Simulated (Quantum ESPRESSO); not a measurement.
**Strain and the band edges of CsH (invented, zincblende type)**

Aim: how do the band edges of CsH (invented, zincblende type) move and split under small strains? The cell was relaxed beforehand at this level; its volume lies 15.6 % over that of the starting entry.

Calculated with Quantum ESPRESSO 7.5; DFT PBE, scalar-relativistic, plane waves, GBRV ultrasoft pseudopotentials.

This is a report of a sequence of runs, with most program output left out.

## (1) The structure

The structure is cubic, space group F-43m (No. 216). Conventional cell: a = 6.995 Å, b = 6.995 Å, c = 6.995 Å, α = 90.00°, β = 90.00°, γ = 90.00°. Cs has 4 H at 3.03 Å nearest. Nearest to H lie 4 Cs at 3.03 Å. Farther neighbours are not listed.

## (2) Ground state

The self-consistent density of the unstrained cell, on which its band runs build.

File scf.in:

```
&control
   calculation = 'scf'
   prefix = 'x'
   outdir = './tmp'
   pseudo_dir = './pseudo'
   tprnfor = .true.
   tstress = .true.
/
&system
   ibrav = 0
   nat = 2
   ntyp = 2
   ecutwfc = 40.0
   ecutrho = 240.0
   occupations = 'fixed'
   nbnd = 7
/
&electrons
   conv_thr = 1.0d-12
   mixing_beta = 0.7
   electron_maxstep = 100
/
ATOMIC_SPECIES
 Cs    132.9055  Cs.upf
 H       1.0080  H.upf
CELL_PARAMETERS angstrom
     0.000000000    3.497397160    3.497397160
     3.497397160    0.000000000    3.497397160
     3.497397160    3.497397160    0.000000000
ATOMIC_POSITIONS crystal
 Cs     0.000000000   0.000000000   0.000000000
 H      0.250000000   0.250000000   0.250000000
K_POINTS automatic
 6 6 6 0 0 0
```

The run is started by

```sh
OMP_NUM_THREADS=1 mpirun -n 4 pw.x -nk 4 -in scf.in > scf.out
```

It took 3.8 s on 4 MPI ranks of Arm Neoverse V1, shared host; peak memory 0.09 GiB; 15 s of CPU time.

This step gave:

| Property | Result |
| --- | --- |
| free energy | -874.1337 eV |
| energy per atom | -437.0669 eV |
| volume per atom | 42.78 Å³ |
| pressure | 0 GPa |
| gap on the ground-state mesh | 2.883 eV |

At this level the gap is 2.88 eV on the k-mesh of the self-consistent run, which can miss the band edges.

## (3) Curvature at the band edges

The curvature is taken from levels at small steps around each extremum, in 13 directions and at two step lengths.

File bands.in:

```
&control
  verbosity = 'high'
   calculation = 'bands'
   prefix = 'x'
   outdir = './tmp'
   pseudo_dir = './pseudo'
/
&system
  nbnd = 13
   ibrav = 0
   nat = 2
   ntyp = 2
   ecutwfc = 40.0
   ecutrho = 240.0
   occupations = 'fixed'
/
&electrons
  diago_full_acc = .true.
  diago_thr_init = 1.0d-9
   conv_thr = 1.0d-12
   mixing_beta = 0.7
   electron_maxstep = 100
/
ATOMIC_SPECIES
 Cs    132.9055  Cs.upf
 H       1.0080  H.upf
CELL_PARAMETERS angstrom
     0.000000000    3.497397160    3.497397160
     3.497397160    0.000000000    3.497397160
     3.497397160    3.497397160    0.000000000
ATOMIC_POSITIONS crystal
 Cs     0.000000000   0.000000000   0.000000000
 H      0.250000000   0.250000000   0.250000000
K_POINTS crystal
 106
   0.000000000 -0.500000000 -0.500000000 1
   0.000000000 -0.477734878 -0.477734878 1
   0.022265122 -0.500000000 -0.477734878 1
   0.022265122 -0.477734878 -0.500000000 1
   0.015743819 -0.484256181 -0.468512363 1
  -0.015743819 -0.484256181 -0.500000000 1
   0.015743819 -0.468512363 -0.484256181 1
  -0.015743819 -0.500000000 -0.484256181 1
      [... 98 more points cut here ...]
```

The run is started by

```sh
OMP_NUM_THREADS=1 mpirun -n 4 pw.x -nk 4 -in bands.in > bands.out
```

Run time: 23 s. Hardware: 4 MPI ranks; peak memory 0.08 GiB; 92 s of CPU time.

This step gave:

- gap: 2.874 eV
- least direct gap at the extrema: 2.912 eV

Principal masses from central differences at 0.008 and 0.03 1/Å; none where several bands meet, where no mass tensor could be fitted or where the gap at the point is too small for a parabola; 0.04 and 0.08 1/Å away from Γ, extrapolated to zero step, since the plane-wave count jumps with k. Band extrema:

```
      band  point    k1    k2     k3  valleys in the zone  degeneracy  E - E_VBM (eV)  direct gap there (eV)  m1 (m_e)  m2 (m_e)  m3 (m_e)  DOS mass of one valley (m_e)  conductivity mass (m_e)  non-parabolicity (1/eV)
conduction      X     0  -0.5    0.5                    3           1           2.874                  2.912     0.694     0.694      3.14                          1.15                    0.937                        -
   valence      W  0.25  -0.5  -0.25                    6           1               0                   3.54      2.88      2.88      8.14                          4.07                     3.67                        -
```

The refined gap is 2.874 eV, 10 meV under the value on the ground-state mesh, which misses an extremum. Spin–orbit coupling is left out, and with these heavy atoms it can move the edges and change the masses.

## (4) Ground state of the strained cell: uniform, +1 %

Uniform scaling of the cell gives the volume potentials and the stiffness against it.

The cell differs from the one that the last finished run ended in (a 4.946 → 4.996 Å, b 4.946 → 4.996 Å, c 4.946 → 4.996 Å).

Edit scf.in of step 2 so:

```diff
@@ -18,3 +18,3 @@
 &electrons
-   conv_thr = 1.0d-12
+   conv_thr = 1.0d-10
    mixing_beta = 0.7
@@ -26,5 +26,5 @@
 CELL_PARAMETERS angstrom
-     0.000000000    3.497397160    3.497397160
-     3.497397160    0.000000000    3.497397160
-     3.497397160    3.497397160    0.000000000
+     0.000000000    3.532371132    3.532371132
+     3.532371132    0.000000000    3.532371132
+     3.532371132    3.532371132    0.000000000
 ATOMIC_POSITIONS crystal
@@ -33,2 +33,2 @@
 K_POINTS automatic
- 6 6 6 0 0 0
+ 4 4 4 0 0 0
```

The run is started by

```sh
OMP_NUM_THREADS=1 mpirun -n 4 pw.x -nk 4 -in scf.in > scf.out
```

It took 3 s on 4 MPI ranks; peak memory 0.24 GiB.

A gap read on the k-mesh alone can miss the band edges.

## (5) Strained cell: uniform, +1 %

The levels at the band extrema in this cell.

File bands.in:

```
&control
  verbosity = 'high'
   calculation = 'bands'
   prefix = 'x'
   outdir = './tmp'
   pseudo_dir = './pseudo'
/
&system
  nbnd = 11
   ibrav = 0
   nat = 2
   ntyp = 2
   ecutwfc = 40.0
   ecutrho = 240.0
   occupations = 'fixed'
/
&electrons
  diago_full_acc = .true.
  diago_thr_init = 1.0d-9
   conv_thr = 1.0d-10
   mixing_beta = 0.7
   electron_maxstep = 100
/
ATOMIC_SPECIES
 Cs    132.9055  Cs.upf
 H       1.0080  H.upf
CELL_PARAMETERS angstrom
     0.000000000    3.532371132    3.532371132
     3.532371132    0.000000000    3.532371132
     3.532371132    3.532371132    0.000000000
ATOMIC_POSITIONS crystal
 Cs     0.000000000   0.000000000   0.000000000
 H      0.250000000   0.250000000   0.250000000
K_POINTS crystal
 6
   0.000000000  0.500000000  0.500000000 1
   0.500000000  0.000000000  0.500000000 1
   0.500000000  0.500000000  0.000000000 1
  -0.250000000  0.500000000  0.250000000 1
   0.500000000 -0.250000000  0.250000000 1
  -0.250000000  0.250000000  0.500000000 1
```

The run is started by

```sh
OMP_NUM_THREADS=1 mpirun -n 4 pw.x -nk 4 -in bands.in > bands.out
```

The job ended after 1.9 s (4 MPI ranks; peak memory 0.24 GiB; 7.2 s of CPU time).

From the highest filled level of the list; bands 1 to 5 are filled. Levels at the listed points:

| k1 | k2 | k3 | band 3 (eV) | band 4 (eV) | band 5 (eV) | band 6 (eV) | band 7 (eV) | band 8 (eV) |
| --- | --- | --- | --- | --- | --- | --- | --- | --- |
| 0 | 0.5 | 0.5 | -7.964 | -7.964 | -0.031 | 2.89 | 4.291 | 7.403 |
| 0.5 | 0 | 0.5 | -7.964 | -7.964 | -0.031 | 2.89 | 4.291 | 7.403 |
| 0.5 | 0.5 | 0 | -7.964 | -7.964 | -0.031 | 2.89 | 4.291 | 7.403 |
| -0.25 | 0.5 | 0.25 | -8.058 | -7.969 | 0 | 3.54 | 4.228 | 5.071 |
| 0.5 | -0.25 | 0.25 | -8.058 | -7.969 | 0 | 3.54 | 4.228 | 5.071 |
| -0.25 | 0.25 | 0.5 | -8.058 | -7.969 | 0 | 3.54 | 4.228 | 5.071 |

## (6) Ground state of the strained cell: uniform, -1 %

The same strain reversed: the difference of the two runs gives the linear term.

The cell differs from the one that the last finished run ended in (a 4.996 → 4.897 Å, b 4.996 → 4.897 Å, c 4.996 → 4.897 Å).

Edit scf.in of step 4 so:

```diff
@@ -26,5 +26,5 @@
 CELL_PARAMETERS angstrom
-     0.000000000    3.532371132    3.532371132
-     3.532371132    0.000000000    3.532371132
-     3.532371132    3.532371132    0.000000000
+     0.000000000    3.462423188    3.462423188
+     3.462423188    0.000000000    3.462423188
+     3.462423188    3.462423188    0.000000000
 ATOMIC_POSITIONS crystal
```

The run is started by

```sh
OMP_NUM_THREADS=1 mpirun -n 4 pw.x -nk 4 -in scf.in > scf.out
```

Run time: 2.6 s. Hardware: 4 MPI ranks; peak memory 0.24 GiB.

The run ends at a pressure of 0.21 GPa.

## (7) Strained cell: uniform, -1 %

Edit bands.in of step 5 so:

```diff
@@ -27,5 +27,5 @@
 CELL_PARAMETERS angstrom
-     0.000000000    3.532371132    3.532371132
-     3.532371132    0.000000000    3.532371132
-     3.532371132    3.532371132    0.000000000
+     0.000000000    3.462423188    3.462423188
+     3.462423188    0.000000000    3.462423188
+     3.462423188    3.462423188    0.000000000
 ATOMIC_POSITIONS crystal
```

The run is started by

```sh
OMP_NUM_THREADS=1 mpirun -n 4 pw.x -nk 4 -in bands.in > bands.out
```

Wall time 1.9 s (4 MPI ranks); peak memory 0.24 GiB.

From the highest filled level of the list; bands 1 to 5 are filled. Levels at the listed points:

```csv
k1,k2,k3,band 3 (eV),band 4 (eV),band 5 (eV),band 6 (eV),band 7 (eV),band 8 (eV)
0,0.5,0.5,-7.898,-7.898,-0.046,2.854,4.377,7.63
0.5,0,0.5,-7.898,-7.898,-0.046,2.854,4.377,7.63
0.5,0.5,0,-7.898,-7.898,-0.046,2.854,4.377,7.63
-0.25,0.5,0.25,-8.011,-7.904,0,3.539,4.289,5.188
0.5,-0.25,0.25,-8.011,-7.904,0,3.539,4.289,5.188
-0.25,0.25,0.5,-8.011,-7.904,0,3.539,4.289,5.188
```

## (8) Ground state of the strained cell: along z, +1 %

A stretch along z lowers the symmetry: it can split degenerate edges and shift valleys on the z axis against those on x and y.

The cell differs from the one that the last finished run ended in (a 4.897 → 4.971 Å, b 4.897 → 4.971 Å, c 4.897 → 4.946 Å, γ 60.0 → 59.7°).

Edit scf.in of step 6 so:

```diff
@@ -26,5 +26,5 @@
 CELL_PARAMETERS angstrom
-     0.000000000    3.462423188    3.462423188
-     3.462423188    0.000000000    3.462423188
-     3.462423188    3.462423188    0.000000000
+     0.000000000    3.497397160    3.532371132
+     3.497397160    0.000000000    3.532371132
+     3.497397160    3.497397160    0.000000000
 ATOMIC_POSITIONS crystal
```

The run is started by

```sh
OMP_NUM_THREADS=1 mpirun -n 4 pw.x -nk 4 -in scf.in > scf.out
```

The job ended after 3.5 s (4 MPI ranks; peak memory 0.24 GiB; 14 s of CPU time).

The run ends at a pressure of -0.06 GPa.

## (9) Strained cell: along z, +1 %

Edit bands.in of step 7 so:

```diff
@@ -27,5 +27,5 @@
 CELL_PARAMETERS angstrom
-     0.000000000    3.462423188    3.462423188
-     3.462423188    0.000000000    3.462423188
-     3.462423188    3.462423188    0.000000000
+     0.000000000    3.497397160    3.532371132
+     3.497397160    0.000000000    3.532371132
+     3.497397160    3.497397160    0.000000000
 ATOMIC_POSITIONS crystal
```

The run is started by

```sh
OMP_NUM_THREADS=1 mpirun -n 4 pw.x -nk 4 -in bands.in > bands.out
```

Wall time 1.9 s (4 MPI ranks); peak memory 0.24 GiB.

From the highest filled level of the list; bands 1 to 5 are filled. Levels at the listed points:

```
   k1     k2    k3  band 3 (eV)  band 4 (eV)  band 5 (eV)  band 6 (eV)  band 7 (eV)  band 8 (eV)
    0    0.5   0.5       -7.949       -7.939      -0.0394        2.883        4.328        7.445
  0.5      0   0.5       -7.949       -7.939      -0.0394        2.883        4.328        7.445
  0.5    0.5     0       -7.939       -7.939      -0.0302         2.87        4.298        7.502
-0.25    0.5  0.25        -8.04       -7.949            0        3.545        4.245        5.118
  0.5  -0.25  0.25        -8.04       -7.949            0        3.545        4.245        5.118
-0.25   0.25   0.5       -8.045       -7.943      -0.0028        3.528        4.253        5.095
```

## (10) Ground state of the strained cell: along z, -1 %

The cell differs from the one that the last finished run ended in (a 4.971 → 4.921 Å, b 4.971 → 4.921 Å, α 60.2 → 59.8°, β 60.2 → 59.8°, γ 59.7 → 60.3°).

Edit scf.in of step 8 so:

```diff
@@ -26,4 +26,4 @@
 CELL_PARAMETERS angstrom
-     0.000000000    3.497397160    3.532371132
-     3.497397160    0.000000000    3.532371132
+     0.000000000    3.497397160    3.462423188
+     3.497397160    0.000000000    3.462423188
      3.497397160    3.497397160    0.000000000
```

The run is started by

```sh
OMP_NUM_THREADS=1 mpirun -n 4 pw.x -nk 4 -in scf.in > scf.out
```

The job ended after 3.3 s (4 MPI ranks; peak memory 0.24 GiB).

The run ends at a pressure of 0.07 GPa.

## (11) Strained cell: along z, -1 %

Edit bands.in of step 9 so:

```diff
@@ -27,4 +27,4 @@
 CELL_PARAMETERS angstrom
-     0.000000000    3.497397160    3.532371132
-     3.497397160    0.000000000    3.532371132
+     0.000000000    3.497397160    3.462423188
+     3.497397160    0.000000000    3.462423188
      3.497397160    3.497397160    0.000000000
```

The run is started by

```sh
OMP_NUM_THREADS=1 mpirun -n 4 pw.x -nk 4 -in bands.in > bands.out
```

It took 1.9 s on 4 MPI ranks; peak memory 0.24 GiB; 7.3 s of CPU time.

From the highest filled level of the list; bands 1 to 5 are filled. Levels at the listed points:

| k1 | k2 | k3 | band 3 (eV) | band 4 (eV) | band 5 (eV) | band 6 (eV) | band 7 (eV) | band 8 (eV) |
| --- | --- | --- | --- | --- | --- | --- | --- | --- |
| 0 | 0.5 | 0.5 | -7.925 | -7.915 | -0.0391 | 2.861 | 4.335 | 7.545 |
| 0.5 | 0 | 0.5 | -7.925 | -7.915 | -0.0391 | 2.861 | 4.335 | 7.545 |
| 0.5 | 0.5 | 0 | -7.925 | -7.925 | -0.0495 | 2.873 | 4.366 | 7.525 |
| -0.25 | 0.5 | 0.25 | -8.03 | -7.925 | -0.0032 | 3.532 | 4.27 | 5.139 |
| 0.5 | -0.25 | 0.25 | -8.03 | -7.925 | -0.0032 | 3.532 | 4.27 | 5.139 |
| -0.25 | 0.25 | 0.5 | -8.024 | -7.931 | 0 | 3.55 | 4.262 | 5.165 |

## (12) Ground state of the strained cell: shear along [111], +1 %

A shear along [111] gives the trigonal potential and C44. The ions follow it, since the sublattices can shift against each other.

The cell differs from the one that the last finished run ended in (a 4.921 → 4.996 Å, b 4.921 → 4.996 Å, c 4.946 → 4.996 Å, α 59.8 → 58.7°, β 59.8 → 58.7°, γ 60.3 → 58.7°).

File relax.in:

```
&control
   calculation = 'relax'
   prefix = 'x'
   outdir = './tmp'
   pseudo_dir = './pseudo'
   tprnfor = .true.
   tstress = .true.
   forc_conv_thr = 1.5d-04
   etot_conv_thr = 1.0d-06
   nstep = 40
/
&system
   ibrav = 0
   nat = 2
   ntyp = 2
   ecutwfc = 40.0
   ecutrho = 240.0
   occupations = 'fixed'
   nbnd = 7
/
&electrons
   conv_thr = 1.0d-10
   mixing_beta = 0.7
   electron_maxstep = 100
/
&ions
/
ATOMIC_SPECIES
 Cs    132.9055  Cs.upf
 H       1.0080  H.upf
CELL_PARAMETERS angstrom
     0.069947943    3.532371132    3.532371132
     3.532371132    0.069947943    3.532371132
     3.532371132    3.532371132    0.069947943
ATOMIC_POSITIONS crystal
 Cs     0.000000000   0.000000000   0.000000000
 H      0.250000000   0.250000000   0.250000000
K_POINTS automatic
 4 4 4 0 0 0
```

The run is started by

```sh
OMP_NUM_THREADS=1 mpirun -n 4 pw.x -nk 4 -in relax.in > relax.out
```

Wall time 19 s (4 MPI ranks); peak memory 0.24 GiB; 75 s of CPU time.

The relaxation ends 0.3 meV an atom lower, with a largest force of 1.0e-5 eV/Å.

## (13) Strained cell: shear along [111], +1 %

Edit bands.in of step 11 so:

```diff
@@ -27,8 +27,8 @@
 CELL_PARAMETERS angstrom
-     0.000000000    3.497397160    3.462423188
-     3.497397160    0.000000000    3.462423188
-     3.497397160    3.497397160    0.000000000
+     0.069947943    3.532371132    3.532371132
+     3.532371132    0.069947943    3.532371132
+     3.532371132    3.532371132    0.069947943
 ATOMIC_POSITIONS crystal
- Cs     0.000000000   0.000000000   0.000000000
- H      0.250000000   0.250000000   0.250000000
+ Cs     0.001735598   0.001735598   0.001735598
+ H      0.248264402   0.248264402   0.248264402
 K_POINTS crystal
```

The run is started by

```sh
OMP_NUM_THREADS=1 mpirun -n 4 pw.x -nk 4 -in bands.in > bands.out
```

Elapsed: 2 s, on 4 MPI ranks; peak memory 0.24 GiB.

From the highest filled level of the list; bands 1 to 5 are filled. Levels at the listed points:

```csv
k1,k2,k3,band 3 (eV),band 4 (eV),band 5 (eV),band 6 (eV),band 7 (eV),band 8 (eV)
0,0.5,0.5,-7.937,-7.926,-0.0378,2.874,4.331,7.437
0.5,0,0.5,-7.937,-7.926,-0.0378,2.874,4.331,7.437
0.5,0.5,0,-7.937,-7.926,-0.0378,2.874,4.331,7.437
-0.25,0.5,0.25,-8.032,-7.937,0,3.541,4.261,5.129
0.5,-0.25,0.25,-8.032,-7.937,0,3.541,4.261,5.129
-0.25,0.25,0.5,-8.032,-7.937,0,3.541,4.261,5.129
```

[end of part 1 of 2]

[Launcher and loader lines and one remark on files are left out of these logs.]

[Logs are printed without paths, hosts, clocks, repeated set-up lines and the standing remarks that a program may print on its own settings, such as how far it seeks lower states.]

[Hosts, paths, dates, database ids (printed as entryN), source tags and the programs' standing remarks are cut or masked in the printed files.]
